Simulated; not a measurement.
# Slab bands of Bi2Te2S quintuple layer, single, part 3 of 3

Aim: the slab bands of Bi2Te2S quintuple layer, single, with their weight on the outer layers.

Plane-wave DFT, PBE-D3(BJ), built-in PAW (the session's first sound run).

So far, gap along the path (eV): step 3 (bands and layer weights, PBE) 0.943; step 4 (PBE spin-orbit, other threshold) 0.287; step 5 (PBE spin-orbit, other threshold) 0.287.

## 6. The same run with other settings

This step: plane-wave DFT, PBE, built-in PAW, but for the change named below.

A run with a changed input: it repeats the earlier run with scf.occupations.method from fermi_dirac to methfessel_paxton, scf.occupations.width from 0.05 to 0.005 and hamiltonian.pseudopotentials to kind: nc, accuracy: standard; its output block differs too.

input.yaml

```yaml
crystal:
  lattice:
    - [4.25, 0.0, 0.0]
    - [-2.125, 3.6806079661, 0.0]
    - [0.0, 0.0, 25.2]
  atoms:
    - { symbol: Te, position: [0.3333333333, 0.6666666667, 0.3606867937] }
    - { symbol: Bi, position: [0.6666666667, 0.3333333333, 0.4316401527] }
    - { symbol: S, position: [0.0, 0.0, 0.499999986] }
    - { symbol: Bi, position: [0.3333333333, 0.6666666667, 0.5683598728] }
    - { symbol: Te, position: [0.6666666667, 0.3333333333, 0.6393131949] }
kpoints:
  mp_grid: { grid: [12, 12, 1] }
  band_path:
    path: [[0, 0, 0], [0.5, 0, 0], [0.33333333, 0.33333333, 0], [0, 0, 0]]
    npoints: 24
hamiltonian:
  xc: pbe
  pseudopotentials: { kind: nc, accuracy: standard }
scf:
  occupations: { method: methfessel_paxton, width: 0.005 }
  convergence: { dr2_threshold: 1.0e-09 }
efield:
  axis: 3
  dipole_correction: true
  ramp_position: 0.97
  ramp_width: 0.06
output:
  fatbands: true
  dos: { projected: true, e_range: [-8, 5] }
  write_potential: true
  write_density: true
  volumetric_format: npy
```

On the command line:

```sh
$ dft run input.yaml --threads 4 --pin off --max-ram 6144MiB --backend cpu --events-out ev --progress --plain --runs-dir out
```

Numbers of over 12 decimals in the logs are rounded to 6 here.

The program printed:

```text
[...]
Crystal: 5 atoms, lattice volume = 394.193 Å³
Basis set: ecut = 1120 eV, 33683 PW (Γ)
Bands: 41, of which v1, the nominal top of the filled ones, is band 34 counted from 1 (33 counted from 0)
Symmetry: 6 space group operations
k-points: 19 of 144 (time reversal used)
[...]
SCF iter   1: F=—  HF=-10456.066219 eV  |F-HF|=—  |Δ(HF+E_count)|=         —  Δρ=1.77e-2  dr2=2.71e0  ethr=3.10e-3  p=0.000 e·Å  D=6.03e-14 V/Å  ΔV_dip=-0.00 eV  dr2_dipole=1.03e-8  V_vac-E_F(+/−)=5.26/5.26 eV  ⟨swp⟩=11.3  Hψ=4012  notcnv=0
[...]
SCF iter  12: F=-10455.389979 eV  HF=-10455.389979 eV  |F-HF|=2.42e-10  |Δ(HF+E_count)|=  6.57e-10  S|Δr|=    0.00e0  Δρ=2.80e-7  dr2=1.92e-10  ethr=1.47e-12  p=0.000 e·Å  D=1.40e-7 V/Å  ΔV_dip=-0.00 eV  dr2_dipole=5.60e-13  V_vac-E_F(+/−)=4.99/4.99 eV  ⟨swp⟩=10.5  Hψ=2650  notcnv=0
SCF 1 converged in 12 iterations: F = -10455.389979 eV  dr2 = 1.92e-10
[...]
WARN: The input density's exchange-correlation potential varies sharply where the density is thin. Do not read a vacuum level from v_tot or v_xc, or from such a field of the output density. On a cell that repeats whose density bears no net charge and no dipole along the vacuum's axis use v_es (v_loc + v_h of the components); under efield.dipole_correction with no amplitude use v_es + v_field, which holds any external [...]
SCF converged after 12 iterations
Stability not checked: this state was not tested for a lower state beside it, because cold or Methfessel-Paxton smearing, or corrected tetrahedra, fill the levels in a way that the test cannot read (fill_not_monotonic; see scf.lower_state_search)
Free energy (F): -10455.389979 eV
[...]
Internal energy: -10455.389979 eV  (E = F + TS)
E sigma→0 (E₀):  -10455.389979 eV
Fermi energy:    0.531971 eV
Step filling:    the computed levels leave a gap of 0.9462 eV = 189.2 smearing widths at the electron count; against every level under it full and every level over it empty, smearing changes F+E_penalty+E_count by +0.00e0 meV and its σ→0 estimate by +0.00e0 meV
Dipole field:    D = -0.000001 V/Å  (p = -0.000001 e·Å, saw-weighted, corrected)
Work function:   Φ+ = 4.9890 eV   Φ− = 4.9889 eV
[...]
--- Band table (eV; the first three rows and the last of 19) ---
  k-point 0: bands = [... 30 lower, -0.4786, -0.3529, -0.1950, -0.1950, 1.0050, 1.8956, 1.8956, 2.6466, ... 3 higher]
  k-point 1: bands = [... 30 lower, -0.6085, -0.5580, -0.2427, 0.0588, 1.4194, 1.9109, 2.0181, 2.8110, ... 3 higher]
  k-point 2: bands = [... 30 lower, -0.8029, -0.3599, -0.3253, -0.1798, 1.6529, 2.2972, 2.4878, 2.9327, ... 3 higher]
  k-point 18: bands = [... 30 lower, -2.0226, -1.2579, -0.3851, -0.3851, 2.1198, 3.2490, 3.2490, 3.8308, ... 3 higher]
```

The job ended after 85 s (4 threads of Intel Xeon 6975P-C (Granite Rapids), shared host; peak memory 3.9 GiB).

Numbers from this step:

- gap on the k-mesh: 0.9462 eV
- gap along the path: 0.9324 eV
- smallest direct gap along the path: 1.200 eV
- ionisation energy, upper face: 5.448 eV
- electron affinity, upper face: 4.516 eV
- gap, the smaller of path and mesh: 0.9324 eV

The density of states has structure finer than the step of the table below, so its rows give means over 0.5 eV, whole bins alone (the curve runs from -8 to 2.46 eV). Peaks (eV: height): -4.35: 10.1, -3.28: 9.18, -2.33: 8.02, -1.48: 12.5, -1.32: 14.1, -1.22: 9.18, -0.77: 9.81.

Table of density of states by energy, zero at the Fermi level of the run, which the smearing sets inside the gap; means over each step:

energy (eV), density of states (states/eV a cell) and a bar:
```
     -5.5        0.0 
     -5.0        1.3 ######
     -4.5        2.2 ###########
     -4.0        2.4 ############
     -3.5        4.3 ######################
     -3.0        4.2 #####################
     -2.5        4.6 #######################
     -2.0        3.4 #################
     -1.5        5.7 ############################
     -1.0        6.0 ##############################
     -0.5        2.1 ###########
      0.0        0.0 
      0.5        0.0 
      1.0        0.8 ####
      1.5        3.7 ##################
      2.0        4.1 ####################
```

Projected DOS per atom over height of the atomic layer and energy from the Fermi level. Layers: Te Bi S Bi Te from below.

Ten even steps from '0' (0.00 states/eV) to '9' (1.81 states/eV), each cell a mean:
```
47074
47074
23032
00000
00000
00000
61516
92829
81618
53135
63436
43634
34843
12521
12321
12321
00000
00000
00000
00000
00000
00000
```
Columns: height of the atomic layer (Å) from 9.09 to 16.1; rows upwards: energy from the Fermi level (eV) from -7.96 to 2.44.

Electronic bands along the path, in eV, zero at the Fermi level of the run, which the smearing sets inside the gap:

```
  point  band 31  band 32  band 33  band 34  band 35  band 36  band 37  band 38
      Γ    -1.01    -0.88    -0.73    -0.73     0.47     1.36     1.36     2.11
halfway    -1.64    -1.53    -0.96    -0.56     1.06     2.02     2.51     2.63
      M    -2.14    -1.47    -1.16    -1.16     1.32     2.16     2.21     2.93
halfway    -2.39    -1.47    -1.33    -0.78     1.91     1.94     2.45     3.21
      K    -2.55    -1.79    -0.92    -0.92     1.59     2.72     2.72     3.30
halfway    -1.79    -1.33    -0.79    -0.77     1.68     1.82     2.30     2.80
      Γ    -1.01    -0.88    -0.73    -0.73     0.47     1.36     1.36     2.11
```

```
                               quantity  this run  earlier run  difference
     ionisation energy, upper face (eV)     5.448        5.436       0.013
     electron affinity, upper face (eV)     4.516        4.493       0.023
                gap along the path (eV)    0.9324       0.9430      -0.011
smallest direct gap along the path (eV)     1.200        1.214      -0.014
```

What moves beyond 0.01 in its unit (for the dipole 0.5 % and 5e-5 e·Å): electron affinity, upper face (+0.0231 eV), smallest direct gap along the path (-0.0138 eV), ionisation energy, upper face (+0.0126 eV) and gap along the path (-0.0106 eV).

## 7. Outcome

```
ionisation energy, upper face, without spin-orbit coupling : 5.44 eV
electron affinity, upper face, without spin-orbit coupling : 4.49 eV
ionisation energy, upper face, with spin-orbit coupling    : 5.25 eV
electron affinity, upper face, with spin-orbit coupling    : 4.96 eV
gap without spin-orbit coupling                            : 0.943 eV
gap with spin-orbit coupling                               : 0.287 eV
```

**Reading.** The slab is too thin to part surface from interior; its gap is 0.94 eV. Spin-orbit coupling changes the gap from 0.94 to 0.29 eV. The slab has an inversion centre, so with spin-orbit coupling every level stays doubly degenerate, and a Rashba splitting of one face can't be read off as a split pair. Semilocal functionals give gaps that are too small, and confinement in a thin slab widens them. The in-plane lattice is held at a typed value, so part of the relaxation answers the strain against the functional's own lattice constant. Image-potential states are missing at this level, since the potential falls off too fast in the vacuum.

[Logs are printed without paths, hosts, clocks, repeated set-up lines and the standing remarks that a program may print on its own settings, such as how far it seeks lower states.]

[Hosts, paths, dates, database ids (printed as entryN), source tags and the programs' standing remarks are cut or masked in the printed files.]

[Maps of the electrostatic potential energy from the program leave out the sawtooth potential of an applied field or a dipole correction, so their vacuum need not be flat; planar profiles and work functions include it.]

[The density of states shown here was stored with 400 of the rows of the run's finer table, so its peaks can read low, often by over a quarter, or be missed, and its means over a window can be off by a tenth or more.]
